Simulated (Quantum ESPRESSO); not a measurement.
# Mo(110), 5 layers: cutoff convergence, part 2 of 4

Aim: how far one choice must go before the vacuum level and the energy of Mo(110), 5 layers stand still, and what it costs.

Quantum ESPRESSO 7.5; plane-wave DFT, PBE, GBRV ultrasoft pseudopotentials.

So far. Step 2 (Self-consistent run: ecutwfc 60 Ry, ecutrho 300 Ry): Inside the slab this potential holds the local part of the pseudopotentials, which can be repulsive at the nuclei; only its value in the vacuum has a meaning of its own.

**3. SCF with pw.x: ecutwfc 50 Ry, ecutrho 250 Ry**

c1.in reads:

```
&control
  prefix = 'c1'
  outdir = './out'
  pseudo_dir = './pseudo'
  calculation = 'scf'
  tprnfor = .true.
/
&system
  ibrav = 0
  nat = 5
  ntyp = 1
  ecutwfc = 50
  ecutrho = 250
  occupations = 'smearing'
  smearing = 'mv'
  degauss = 0.02
  assume_isolated = 'esm'
  esm_bc = 'bc1'
/
&electrons
  conv_thr = 1e-07
  mixing_beta = 0.4
  electron_maxstep = 120
  mixing_mode = 'local-TF'
/
ATOMIC_SPECIES
  Mo  95.9500  mo_pbe_v1.uspp.F.UPF
CELL_PARAMETERS angstrom
  2.22738636073762 -1.57500000000000 0.00000000000000
  2.22738636073762 1.57500000000000 0.00000000000000
  0.00000000000000 0.00000000000000 24.90954544295050
ATOMIC_POSITIONS crystal
  Mo  0.000000000000 0.000000000000 -0.178837977260
  Mo  0.500000000000 0.500000000000 -0.089418988630
  Mo  0.000000000000 0.000000000000 0.000000000000
  Mo  0.500000000000 0.500000000000 0.089418988630
  Mo  0.000000000000 0.000000000000 0.178837977260
K_POINTS automatic
  10 10 1 0 0 0
```

Run with:

```
> OMP_NUM_THREADS=1 mpirun -n 4 pw.x -nk 4 -in c1.in > c1.out
```

Log:

```text
[banner, memory and clock lines left out]
Program PWSCF v.7.5 starts
[...]
Message from routine setup:
[...]
number of electrons       =        70.00
     number of Kohn-Sham states=           42
     kinetic-energy cutoff     =      50.0000  Ry
     charge density cutoff     =     250.0000  Ry
[...]
number of k points=    31  Marzari-Vanderbilt smearing, width (Ry)=  0.0200
[...]
Dense  grid:    78455 G-vectors     FFT dimensions: (  25,  25, 240)
[...]
negative rho (up, down):  3.200E-03 0.000E+00
     Starting wfcs are   65 randomized atomic wfcs
[...]
negative rho (up, down):  1.151E-03 0.000E+00
[...]
estimated scf accuracy    <       2.17308138 Ry
[...]
negative rho (up, down):  1.576E-04 0.000E+00
[...]
estimated scf accuracy    <       0.77368896 Ry
[...]
negative rho (up, down):  1.736E-06 0.000E+00
[...]
estimated scf accuracy    <       0.21535015 Ry
[...]
negative rho (up, down):  7.650E-06 0.000E+00
[...]
estimated scf accuracy    <       0.10384691 Ry
[...]
negative rho (up, down):  4.301E-06 0.000E+00
[...]
estimated scf accuracy    <       0.03222799 Ry
[...]
negative rho (up, down):  1.026E-06 0.000E+00
[...]
estimated scf accuracy    <       0.04567334 Ry
[...]
negative rho (up, down):  1.196E-06 0.000E+00
[...]
estimated scf accuracy    <       0.06146645 Ry
[...]
negative rho (up, down):  2.229E-06 0.000E+00
[...]
estimated scf accuracy    <       0.03938921 Ry
[...]
negative rho (up, down):  1.704E-02 0.000E+00
[...]
estimated scf accuracy    <       0.04053275 Ry
[...]
negative rho (up, down):  1.351E-02 0.000E+00
[...]
estimated scf accuracy    <       0.03063738 Ry
[...]
negative rho (up, down):  8.579E-03 0.000E+00
[...]
estimated scf accuracy    <       0.02871398 Ry
[...]
negative rho (up, down):  1.804E-03 0.000E+00
[...]
estimated scf accuracy    <       0.00973116 Ry
[...]
negative rho (up, down):  1.289E-03 0.000E+00
[...]
estimated scf accuracy    <       0.00832928 Ry
[...]
negative rho (up, down):  3.196E-03 0.000E+00
[...]
estimated scf accuracy    <       0.00357487 Ry
[...]
negative rho (up, down):  3.283E-03 0.000E+00
[...]
estimated scf accuracy    <       0.01275531 Ry
[...]
negative rho (up, down):  4.206E-03 0.000E+00
[...]
estimated scf accuracy    <       0.00276839 Ry
[...]
negative rho (up, down):  3.991E-03 0.000E+00
[...]
estimated scf accuracy    <       0.00267861 Ry
[...]
negative rho (up, down):  3.196E-03 0.000E+00
[...]
estimated scf accuracy    <       0.00126246 Ry
[...]
negative rho (up, down):  3.164E-03 0.000E+00
[...]
estimated scf accuracy    <       0.00015734 Ry
[...]
negative rho (up, down):  3.195E-03 0.000E+00
[...]
estimated scf accuracy    <       0.00010526 Ry
[...]
negative rho (up, down):  3.146E-03 0.000E+00
[...]
estimated scf accuracy    <       0.00012660 Ry
[...]
negative rho (up, down):  3.320E-03 0.000E+00
[...]
estimated scf accuracy    <       0.00007158 Ry
[...]
negative rho (up, down):  3.281E-03 0.000E+00
[...]
estimated scf accuracy    <       0.00000489 Ry
[...]
negative rho (up, down):  3.301E-03 0.000E+00
[...]
estimated scf accuracy    <       0.00001276 Ry
[...]
negative rho (up, down):  3.356E-03 0.000E+00
[...]
estimated scf accuracy    <       0.00000607 Ry
[...]
negative rho (up, down):  3.367E-03 0.000E+00
[...]
estimated scf accuracy    <       0.00000072 Ry
[...]
negative rho (up, down):  3.340E-03 0.000E+00
[...]
estimated scf accuracy    <       0.00000185 Ry
[...]
negative rho (up, down):  3.306E-03 0.000E+00
[...]
estimated scf accuracy    <       0.00000129 Ry
[...]
negative rho (up, down):  3.302E-03 0.000E+00
[...]
the Fermi energy is    -4.7015 ev
!    total energy              =    -696.51312629 Ry
     estimated scf accuracy    <       0.00000009 Ry
     smearing contrib. (-TS)   =      -0.00151828 Ry
     internal energy E=F+TS    =    -696.51160801 Ry
[...]
one-electron contribution =   16938.23954633 Ry
     hartree contribution      =   -8492.36537301 Ry
     xc contribution           =     -96.54109180 Ry
     ewald contribution        =   -9045.84468952 Ry
     convergence has been achieved in  29 iterations
     negative rho (up, down):  3.302E-03 0.000E+00
[...]
Total force =     0.045834     Total SCF correction =     0.002223
[...]
```

Run time: 2.8 min. Hardware: 4 MPI ranks of Intel Xeon Platinum 8175M at 2.50GHz (Skylake/Cascade Lake), shared host; peak memory 0.73 GiB.

Numbers from this step:

| Item | Value |
| --- | --- |
| free energy | -9476.5439 eV |
| Fermi energy | -4.702 eV |
| vacuum line at the lower end of the cell, over the Fermi level | 4.701 eV |
| vacuum line at the upper end of the cell, over the Fermi level | 4.701 eV |

The program's own clock; routines nest. Time by routine:

```
     routine  wall time (s)  calls
       PWSCF          169.1      1
   electrons          163.5      1
     c_bands          127.8     29
     cegterg          107.3    232
       h_psi          76.41   1949
        fftw          64.15  64838
    vloc_psi          63.92   1949
    sum_band          18.68     29
     mix_rho          11.65     29
      calbec           8.36   2213
h_psi:calbec           6.43   1949
        ffts            5.6   3401
  add_vuspsi           5.47   1949
       s_psi           5.15   1949
```

Counted from each run's own zero (the Fermi level), the vacuum level differs from the first run's by +23 meV.

**4. Self-consistent run: ecutwfc 40 Ry, ecutrho 200 Ry**

c2.in is the input of step 3 with these lines changed:

```diff
@@ -1,3 +1,3 @@
 &control
-  prefix = 'c1'
+  prefix = 'c2'
   outdir = './out'
@@ -11,4 +11,4 @@
   ntyp = 1
-  ecutwfc = 50
-  ecutrho = 250
+  ecutwfc = 40
+  ecutrho = 200
   occupations = 'smearing'
```

Run with:

```
> OMP_NUM_THREADS=1 mpirun -n 4 pw.x -nk 4 -in c2.in > c2.out
```

Log:

```text
[banner, memory and clock lines left out]
Program PWSCF v.7.5 starts
[...]
Message from routine setup:
[...]
number of electrons       =        70.00
     number of Kohn-Sham states=           42
     kinetic-energy cutoff     =      40.0000  Ry
     charge density cutoff     =     200.0000  Ry
[...]
number of k points=    31  Marzari-Vanderbilt smearing, width (Ry)=  0.0200
[...]
Dense  grid:    56473 G-vectors     FFT dimensions: (  24,  24, 216)
[...]
negative rho (up, down):  3.617E-03 0.000E+00
     Starting wfcs are   65 randomized atomic wfcs
[...]
negative rho (up, down):  1.495E-03 0.000E+00
[...]
estimated scf accuracy    <       2.19353579 Ry
[...]
negative rho (up, down):  3.226E-04 0.000E+00
[...]
estimated scf accuracy    <       0.79881148 Ry
[...]
negative rho (up, down):  8.866E-05 0.000E+00
[...]
estimated scf accuracy    <       0.21100881 Ry
[...]
negative rho (up, down):  4.030E-05 0.000E+00
[...]
estimated scf accuracy    <       0.08349398 Ry
[...]
negative rho (up, down):  2.677E-05 0.000E+00
[...]
estimated scf accuracy    <       0.02524543 Ry
[...]
negative rho (up, down):  6.470E-05 0.000E+00
[...]
estimated scf accuracy    <       0.05533312 Ry
[...]
negative rho (up, down):  6.030E-05 0.000E+00
[...]
estimated scf accuracy    <       0.06403065 Ry
[...]
negative rho (up, down):  1.930E-04 0.000E+00
[...]
estimated scf accuracy    <       0.04058934 Ry
[...]
negative rho (up, down):  1.733E-02 0.000E+00
[...]
estimated scf accuracy    <       0.03293720 Ry
[...]
negative rho (up, down):  3.735E-03 0.000E+00
[...]
estimated scf accuracy    <       0.01132486 Ry
[...]
negative rho (up, down):  5.636E-03 0.000E+00
[...]
estimated scf accuracy    <       0.01789611 Ry
[...]
negative rho (up, down):  6.123E-03 0.000E+00
[...]
estimated scf accuracy    <       0.00318657 Ry
[...]
negative rho (up, down):  3.430E-03 0.000E+00
[...]
estimated scf accuracy    <       0.00461736 Ry
[...]
negative rho (up, down):  3.700E-03 0.000E+00
[...]
estimated scf accuracy    <       0.00383121 Ry
[...]
negative rho (up, down):  4.267E-03 0.000E+00
[...]
estimated scf accuracy    <       0.00030701 Ry
[...]
negative rho (up, down):  3.939E-03 0.000E+00
[...]
estimated scf accuracy    <       0.00015884 Ry
[...]
negative rho (up, down):  3.853E-03 0.000E+00
[...]
estimated scf accuracy    <       0.00013058 Ry
[...]
negative rho (up, down):  3.868E-03 0.000E+00
[...]
estimated scf accuracy    <       0.00010778 Ry
[...]
negative rho (up, down):  3.955E-03 0.000E+00
[...]
estimated scf accuracy    <       0.00005209 Ry
[...]
negative rho (up, down):  3.787E-03 0.000E+00
[...]
estimated scf accuracy    <       0.00000972 Ry
[...]
negative rho (up, down):  3.736E-03 0.000E+00
[...]
estimated scf accuracy    <       0.00000321 Ry
[...]
negative rho (up, down):  3.742E-03 0.000E+00
[...]
estimated scf accuracy    <       0.00000104 Ry
[...]
negative rho (up, down):  3.736E-03 0.000E+00
[...]
estimated scf accuracy    <       0.00000101 Ry
[...]
negative rho (up, down):  3.749E-03 0.000E+00
[...]
estimated scf accuracy    <       0.00000060 Ry
[...]
negative rho (up, down):  3.778E-03 0.000E+00
[...]
the Fermi energy is    -4.7020 ev
!    total energy              =    -696.50861913 Ry
     estimated scf accuracy    <       0.00000006 Ry
     smearing contrib. (-TS)   =      -0.00151782 Ry
     internal energy E=F+TS    =    -696.50710131 Ry
[...]
one-electron contribution =   16938.22035201 Ry
     hartree contribution      =   -8492.34072485 Ry
     xc contribution           =     -96.54203896 Ry
     ewald contribution        =   -9045.84468952 Ry
     convergence has been achieved in  25 iterations
     negative rho (up, down):  3.778E-03 0.000E+00
[...]
Total force =     0.046022     Total SCF correction =     0.001877
[...]
```

Elapsed: 1.9 min, on 4 MPI ranks; peak memory 0.5 GiB.

Read from the output:

* free energy: -9476.4825 eV
* vacuum line at the lower end of the cell, over the Fermi level: 4.702 eV
* vacuum line at the upper end of the cell, over the Fermi level: 4.702 eV

The program's own clock; routines nest. Time by routine:

```
     routine  wall time (s)  calls
       PWSCF          111.2      1
   electrons          106.7      1
     c_bands           82.6     25
     cegterg          71.61    200
       h_psi           52.6   1683
        fftw          45.48  55158
    vloc_psi          45.03   1683
    sum_band          12.86     25
     mix_rho           7.72     25
      calbec           5.13   1915
        ffts           4.25   2903
h_psi:calbec           3.91   1683
    init_run           3.76      1
     cdiaghg           3.46   1675
```

Counted from each run's own zero (the Fermi level), the vacuum level differs from the first run's by +23 meV.

**5. Self-consistent run: ecutwfc 34 Ry, ecutrho 170 Ry**

c3.in is the input of step 4 with these lines changed:

```diff
@@ -1,3 +1,3 @@
 &control
-  prefix = 'c2'
+  prefix = 'c3'
   outdir = './out'
@@ -11,4 +11,4 @@
   ntyp = 1
-  ecutwfc = 40
-  ecutrho = 200
+  ecutwfc = 34
+  ecutrho = 170
   occupations = 'smearing'
```

Run with:

```
> OMP_NUM_THREADS=1 mpirun -n 4 pw.x -nk 4 -in c3.in > c3.out
```

Log:

```text
[banner, memory and clock lines left out]
Program PWSCF v.7.5 starts
[...]
Message from routine setup:
[...]
number of electrons       =        70.00
     number of Kohn-Sham states=           42
     kinetic-energy cutoff     =      34.0000  Ry
     charge density cutoff     =     170.0000  Ry
[...]
number of k points=    31  Marzari-Vanderbilt smearing, width (Ry)=  0.0200
[...]
Dense  grid:    44259 G-vectors     FFT dimensions: (  24,  24, 200)
[...]
negative rho (up, down):  6.199E-03 0.000E+00
     Starting wfcs are   65 randomized atomic wfcs
[...]
negative rho (up, down):  3.482E-03 0.000E+00
[...]
estimated scf accuracy    <       2.21783055 Ry
[...]
negative rho (up, down):  1.338E-03 0.000E+00
[...]
estimated scf accuracy    <       0.80920390 Ry
[...]
negative rho (up, down):  4.676E-04 0.000E+00
[...]
estimated scf accuracy    <       0.20202360 Ry
[...]
negative rho (up, down):  2.774E-04 0.000E+00
[...]
estimated scf accuracy    <       0.05368633 Ry
[...]
negative rho (up, down):  1.147E-04 0.000E+00
[...]
estimated scf accuracy    <       0.02181203 Ry
[...]
negative rho (up, down):  2.178E-04 0.000E+00
[...]
estimated scf accuracy    <       0.07430567 Ry
[...]
negative rho (up, down):  1.358E-03 0.000E+00
[...]
estimated scf accuracy    <       0.04497580 Ry
[...]
negative rho (up, down):  9.893E-03 0.000E+00
[...]
estimated scf accuracy    <       0.01880474 Ry
[...]
negative rho (up, down):  5.532E-03 0.000E+00
[...]
estimated scf accuracy    <       0.00428829 Ry
[...]
negative rho (up, down):  6.265E-03 0.000E+00
[...]
estimated scf accuracy    <       0.01699868 Ry
[...]
negative rho (up, down):  1.014E-02 0.000E+00
[...]
estimated scf accuracy    <       0.00304645 Ry
[...]
negative rho (up, down):  7.126E-03 0.000E+00
[...]
estimated scf accuracy    <       0.00047200 Ry
[...]
negative rho (up, down):  7.100E-03 0.000E+00
[...]
estimated scf accuracy    <       0.00104804 Ry
[...]
negative rho (up, down):  6.859E-03 0.000E+00
[...]
estimated scf accuracy    <       0.00036571 Ry
[...]
negative rho (up, down):  6.831E-03 0.000E+00
[...]
estimated scf accuracy    <       0.00018869 Ry
[...]
negative rho (up, down):  6.839E-03 0.000E+00
[...]
estimated scf accuracy    <       0.00009645 Ry
[...]
negative rho (up, down):  6.633E-03 0.000E+00
[...]
estimated scf accuracy    <       0.00000748 Ry
[...]
negative rho (up, down):  6.667E-03 0.000E+00
[...]
estimated scf accuracy    <       0.00000450 Ry
[...]
negative rho (up, down):  6.622E-03 0.000E+00
[...]
estimated scf accuracy    <       0.00000314 Ry
[...]
negative rho (up, down):  6.597E-03 0.000E+00
[...]
estimated scf accuracy    <       0.00000157 Ry
[...]
negative rho (up, down):  6.602E-03 0.000E+00
[...]
estimated scf accuracy    <       0.00000021 Ry
[...]
negative rho (up, down):  6.597E-03 0.000E+00
[...]
estimated scf accuracy    <       0.00000035 Ry
[...]
negative rho (up, down):  6.592E-03 0.000E+00
[...]
estimated scf accuracy    <       0.00000018 Ry
[...]
negative rho (up, down):  6.588E-03 0.000E+00
[...]
the Fermi energy is    -4.7239 ev
!    total energy              =    -696.50851605 Ry
     estimated scf accuracy    <       0.00000003 Ry
     smearing contrib. (-TS)   =      -0.00151508 Ry
     internal energy E=F+TS    =    -696.50700097 Ry
[...]
one-electron contribution =   16938.32522792 Ry
     hartree contribution      =   -8492.44520769 Ry
     xc contribution           =     -96.54233168 Ry
     ewald contribution        =   -9045.84468952 Ry
     convergence has been achieved in  24 iterations
     negative rho (up, down):  6.588E-03 0.000E+00
[...]
Total force =     0.047101     Total SCF correction =     0.001465
[...]
```

Wall time 62 s (4 MPI ranks); peak memory 0.5 GiB.

Numbers from this step:

* free energy: -9476.4811 eV
* Fermi energy: -4.724 eV
* vacuum line at the lower end of the cell, over the Fermi level: 4.724 eV
* vacuum line at the upper end of the cell, over the Fermi level: 4.724 eV

The program's own clock; routines nest. Time by routine:

```
     routine  wall time (s)  calls
       PWSCF          61.22      1
   electrons          57.51      1
     c_bands          45.71     24
     cegterg          39.06    192
       h_psi          24.05   1586
    vloc_psi           18.4   1586
        fftw          17.06  53274
    sum_band           5.74     24
     mix_rho           3.94     24
      calbec           3.91   1810
     cdiaghg           3.22   1578
    init_run           3.16      1
h_psi:calbec           2.93   1586
  add_vuspsi           2.48   1586
```

Counted from each run's own zero (the Fermi level), the vacuum level differs from the first run's by +45 meV.

**6. Ground state: ecutwfc 28 Ry, ecutrho 140 Ry**

c4.in is the input of step 5 with these lines changed:

```diff
@@ -1,3 +1,3 @@
 &control
-  prefix = 'c3'
+  prefix = 'c4'
   outdir = './out'
@@ -11,4 +11,4 @@
   ntyp = 1
-  ecutwfc = 34
-  ecutrho = 170
+  ecutwfc = 28
+  ecutrho = 140
   occupations = 'smearing'
```

Run with:

```
> OMP_NUM_THREADS=1 mpirun -n 4 pw.x -nk 4 -in c4.in > c4.out
```

Log:

```text
[banner, memory and clock lines left out]
Program PWSCF v.7.5 starts
[...]
Message from routine setup:
[...]
number of electrons       =        70.00
     number of Kohn-Sham states=           42
     kinetic-energy cutoff     =      28.0000  Ry
     charge density cutoff     =     140.0000  Ry
[...]
number of k points=    31  Marzari-Vanderbilt smearing, width (Ry)=  0.0200
[...]
Dense  grid:    33077 G-vectors     FFT dimensions: (  20,  20, 180)
[...]
negative rho (up, down):  2.406E-02 0.000E+00
     Starting wfcs are   65 randomized atomic wfcs
[...]
negative rho (up, down):  1.912E-02 0.000E+00
[...]
estimated scf accuracy    <       2.24730558 Ry
[...]
negative rho (up, down):  1.273E-02 0.000E+00
[...]
estimated scf accuracy    <       0.82049220 Ry
[...]
negative rho (up, down):  6.581E-03 0.000E+00
[...]
estimated scf accuracy    <       0.21529732 Ry
[...]
negative rho (up, down):  7.988E-03 0.000E+00
[...]
estimated scf accuracy    <       0.08825106 Ry
[...]
negative rho (up, down):  7.473E-03 0.000E+00
[...]
estimated scf accuracy    <       0.02255849 Ry
[...]
negative rho (up, down):  7.196E-03 0.000E+00
[...]
estimated scf accuracy    <       0.07803525 Ry
[...]
negative rho (up, down):  7.856E-03 0.000E+00
[...]
estimated scf accuracy    <       0.06409219 Ry
[...]
negative rho (up, down):  1.520E-02 0.000E+00
[...]
estimated scf accuracy    <       0.04733599 Ry
[...]
negative rho (up, down):  2.416E-02 0.000E+00
[...]
estimated scf accuracy    <       0.02763331 Ry
[...]
negative rho (up, down):  1.855E-02 0.000E+00
[...]
estimated scf accuracy    <       0.00471521 Ry
[...]
negative rho (up, down):  2.099E-02 0.000E+00
[...]
estimated scf accuracy    <       0.03448413 Ry
[...]
negative rho (up, down):  2.499E-02 0.000E+00
[...]
estimated scf accuracy    <       0.00454159 Ry
[...]
negative rho (up, down):  2.388E-02 0.000E+00
[...]
estimated scf accuracy    <       0.00320202 Ry
[...]
negative rho (up, down):  2.438E-02 0.000E+00
[...]
estimated scf accuracy    <       0.00304078 Ry
[...]
negative rho (up, down):  2.499E-02 0.000E+00
[...]
estimated scf accuracy    <       0.00035549 Ry
[...]
negative rho (up, down):  2.489E-02 0.000E+00
[...]
estimated scf accuracy    <       0.00008571 Ry
[...]
negative rho (up, down):  2.470E-02 0.000E+00
[...]
estimated scf accuracy    <       0.00004755 Ry
[...]
negative rho (up, down):  2.439E-02 0.000E+00
[...]
estimated scf accuracy    <       0.00000608 Ry
[...]
negative rho (up, down):  2.460E-02 0.000E+00
[...]
estimated scf accuracy    <       0.00002145 Ry
[...]
negative rho (up, down):  2.459E-02 0.000E+00
[...]
estimated scf accuracy    <       0.00000171 Ry
[...]
negative rho (up, down):  2.455E-02 0.000E+00
[...]
estimated scf accuracy    <       0.00000085 Ry
[...]
negative rho (up, down):  2.453E-02 0.000E+00
[...]
estimated scf accuracy    <       0.00000026 Ry
[...]
negative rho (up, down):  2.455E-02 0.000E+00
[...]
the Fermi energy is    -4.8245 ev
!    total energy              =    -696.49256341 Ry
     estimated scf accuracy    <       0.00000004 Ry
     smearing contrib. (-TS)   =      -0.00149090 Ry
     internal energy E=F+TS    =    -696.49107251 Ry
[...]
one-electron contribution =   16938.88443570 Ry
     hartree contribution      =   -8492.98962944 Ry
     xc contribution           =     -96.54118925 Ry
     ewald contribution        =   -9045.84468952 Ry
     convergence has been achieved in  23 iterations
     negative rho (up, down):  2.455E-02 0.000E+00
[...]
Total force =     0.043334     Total SCF correction =     0.001005
[...]
```

The job ended after 56 s (4 MPI ranks; peak memory 0.42 GiB; 3.7 min of CPU time).

This step gave:

| Item | Value |
| --- | --- |
| free energy | -9476.2641 eV |
| Fermi energy | -4.824 eV |
| vacuum line at the lower end of the cell, over the Fermi level | 4.825 eV |
| vacuum line at the upper end of the cell, over the Fermi level | 4.824 eV |

The program's own clock; routines nest. Time by routine:

```
     routine  wall time (s)  calls
       PWSCF          54.96      1
   electrons          51.49      1
     c_bands          41.15     23
     cegterg          36.83    184
       h_psi          25.52   1481
        fftw          22.68  50972
    vloc_psi          21.56   1481
    sum_band           5.42     23
     mix_rho           3.59     23
     cdiaghg           3.02   1473
    init_run           2.93      1
      calbec           2.71   1697
        ffts            2.4   2685
h_psi:calbec           2.04   1481
```

Counted from each run's own zero (the Fermi level), the vacuum level differs from the first run's by +146 meV.

[end of part 2 of 4]

[Logs are printed without paths, hosts, clocks, repeated set-up lines and the standing remarks that a program may print on its own settings, such as how far it seeks lower states.]

[Hosts, paths, dates, database ids (printed as entryN), source tags and the programs' standing remarks are cut or masked in the printed files.]

[Maps of the electrostatic potential energy from the unnamed code leave out the sawtooth potential of an applied field or a dipole correction, so their vacuum need not be flat; planar profiles and work functions include it.]
